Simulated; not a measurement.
## Si2Pb (built on the sites of a database entry of CaGe2): phonon inputs changed

Which inputs matter for the phonons of Si2Pb (built on the sites of a database entry of CaGe2), and which break the run?

Method: DFT PBEsol, scalar-relativistic, plane waves, PAW.

This is a report of a sequence of runs, with most program output left out.

The structure was built from a prototype and need not be the compound's stable phase.

### 1. The starting structure

It takes space group R-3m (No. 166, trigonal). Conventional cell: a = 3.734 Å, b = 3.734 Å, c = 16.818 Å, α = 90.00°, β = 90.00°, γ = 120.00°. Pb has 8 Si at 3.17 to 3.28 Å nearest. Nearest to Si lie 3 Si at 2.36 Å and 4 Pb at 3.17 to 3.28 Å. Farther neighbours are not listed.

### 2. Modes at Γ

The cell comes from relaxations at this level that are not shown. The zone centre comes first: it holds the modes that light can see, as far as symmetry allows. No field response is asked, since the mesh shows no gap.

input.yaml reads:

```yaml
crystal:
  lattice:
    - [1.8667691445, 1.0777776761, 5.6061059359]
    - [-1.8667691445, 1.0777776761, 5.6061059359]
    - [0.0, -2.1555613282, 5.606104787]
  atoms:
    - { symbol: Pb, position: [0.0, 0.0, 0.0] }
    - { symbol: Si, position: [0.8047604665, 0.8047604665, 0.8047604665] }
    - { symbol: Si, position: [0.1952395335, 0.1952395335, 0.1952395335] }
kpoints:
  mp_grid: { grid: [15, 15, 15] }
hamiltonian:
  xc: pbesol
scf:
  occupations: { method: methfessel_paxton, width: 0.2 }
output:
  eigenvalues: true
phonons:
  method: dfpt
```

The run is started by

```console
dft run input.yaml --threads 8 --pin off --max-ram 14336MiB --backend cpu --events-out ev --progress --plain --runs-dir out
```

Elapsed: 2.6 min, on 8 threads of Arm Neoverse N1, shared host; peak memory 3.1 GiB.

This step gave:

```
volume per atom                                         : 22.56 Å³
gap on the k-mesh                                       : 0 eV
sum-rule residual before enforcement                    : 6.31e-5 eV/Å²
point group                                             : -3m
highest optical mode at the zone centre (no LO-TO term) : 450.7 cm⁻¹
lowest optical zone-centre mode                         : 48.56 cm⁻¹
```

Patterns of degenerate modes are one choice out of their space. The modes at Γ (shares of kinetic energy by element, %):

```
mode  frequency (cm⁻¹)  symmetry  Pb %  Si %
   1               0.0  acoustic    79    21
   2               0.0  acoustic    79    21
   3               0.0  acoustic    79    21
   4              48.6        Eu    21    79
   5              48.6        Eu    21    79
   6             118.1       A2u    21    79
   7             323.3       A1g     0   100
   8             450.7        Eg     0   100
   9             450.7        Eg     0   100
```

Displacements in mode 5 (48.6 cm⁻¹), the largest set to 1:
```
Pb1  0.00 -0.27  0.00
Si2  0.00  1.00  0.00
Si3  0.00  1.00  0.00
```

Displacements in mode 8 (450.7 cm⁻¹), the largest set to 1:
```
Pb1  0.00  0.00  0.00
Si2  0.00  1.00  0.00
Si3  0.00 -1.00  0.00
```

Before it was imposed, the acoustic sum rule was missed by 6.3e-5 eV/Å². Small misses are needed for a sound result but don't prove that mesh and cutoff are converged. The lowest optical mode is real, 48.6 cm⁻¹.

### 3. The dispersion

Stability and thermal properties need the whole zone. Linear response on a 3×3×3 q mesh gives force constants as far as a supercell of that size would.

Edit input.yaml of step 2 so:

```diff
@@ -19 +19,9 @@
   method: dfpt
+  qmesh: [3, 3, 3]
+  temperatures: { t_max: 1000, t_step: 50 }
+  qpath:
+    path:
+      - [[0.0, 0.0, 0.0], [0.5, 0.5, 0.5], [0.80869302, 0.19130698, 0.5]]
+      - [[0.5, -0.19130698, 0.19130698], [0.5, 0.0, 0.0], [0.0, 0.0, 0.0], [0.34565349, -0.34565349, 0.0]]
+      - [[0.65434651, 0.0, 0.34565349], [0.5, 0.0, 0.5], [0.0, 0.0, 0.0]]
+    npoints: 10
```

Elapsed: 33 min, on 8 threads; peak memory 7.4 GiB.

Numbers from this step:

- sum-rule residual before enforcement: 7.10e-5 eV/Å²
- lowest frequency on the path: 0 cm⁻¹
- highest frequency on the path or at a solved wavevector: 450.8 cm⁻¹
- mean frequency: 187.5 cm⁻¹
- Debye temperature (second moment): 449 K
- logarithmic mean frequency: 125 cm⁻¹
- lowest mode on the q mesh (acoustic modes at Γ apart): 22.52 cm⁻¹
- zero-point energy per atom: 34.87 meV
- heat capacity at 300 K: 22.56 J/(mol atoms K)
- vibrational entropy at 300 K: 39.01 J/(mol atoms K)
- edges of the widest gap between branches, on path and mesh: 178.2, 312 cm⁻¹

Frequencies (cm⁻¹) solved at each irreducible wavevector; negative means imaginary. Frequencies by wavevector, by row:

| q in reciprocal lattice units | star | mode 1 | mode 2 | mode 3 | mode 4 | mode 5 | mode 6 | mode 7 | mode 8 | mode 9 |
| --- | --- | --- | --- | --- | --- | --- | --- | --- | --- | --- |
| 0 0 0 | 1 | 0 | 0 | 0 | 48.6 | 48.6 | 118.1 | 323.3 | 450.7 | 450.7 |
| 0 0 0.3333 | 6 | 26.9 | 34 | 49.9 | 95.1 | 125.9 | 144.7 | 334.7 | 421.3 | 429 |
| 0 0.3333 0.3333 | 6 | 29.3 | 41.2 | 55.5 | 106.8 | 140.5 | 149 | 330.8 | 421 | 428.5 |
| 0 0.3333 -0.3333 | 6 | 36.7 | 45.2 | 53 | 126.4 | 133.6 | 178 | 362.2 | 364.2 | 428.8 |
| 0.3333 0.3333 0.3333 | 2 | 22.5 | 22.5 | 64.6 | 64.6 | 66.2 | 148.4 | 322.1 | 450.8 | 450.8 |
| 0.3333 0.3333 -0.3333 | 6 | 33.5 | 47.9 | 58.5 | 104.1 | 127.6 | 140.2 | 336.3 | 421.8 | 428.6 |

Symmetry leaves 6 wavevectors to solve. The lowest mode among them, the acoustic zeros apart, lies at q = (0.333, 0.333, 0.333) and is real, 22.5 cm⁻¹.

### 4. Test: field response on

The change under test: field response on. The response to a static field needs a gap. Against the base run the input also has no q mesh and a cap on SCF iterations.

input.yaml, the sections that differ from step 3:

```yaml
scf:
  occupations: { method: methfessel_paxton, width: 0.2 }
  max_iter: 60
phonons:
  method: dfpt
  dielectric: true
  rigid_motions: translations
# crystal, kpoints, hamiltonian, output: as in step 3
```

It took 13 s on 8 threads; peak memory 1.1 GiB.

The run ended with an error after its SCF cycle had converged; no result of it is taken.

The fault put into the input: a field response asked of a metal.

### 5. Summary of results

| Property | Result |
| --- | --- |
| highest optical mode at the zone centre (no LO-TO term), base | 451 cm⁻¹ |
| lowest optical zone-centre mode, base | 48.6 cm⁻¹ |

In words: With field response on the run ended with an error: a field response asked of a metal. With no gap, or one that is small against the smearing, the frequencies hang on the k mesh and the smearing, most of all near Kohn anomalies. Spin-orbit coupling is left out, which can matter for the heavy elements here. A phonon run warned that its eigensolver left some bands unconverged in a pass. The starting cell was built on a prototype and not taken from a measurement, so the phase need not exist. These are harmonic frequencies at zero temperature: anharmonic shifts, linewidths and thermal expansion are left out.

[Logs are printed without paths, hosts, clocks, repeated set-up lines and the standing remarks that a program may print on its own settings, such as how far it seeks lower states.]

[Hosts, paths, dates, database ids (printed as entryN), source tags and the programs' standing remarks are cut or masked in the printed files.]
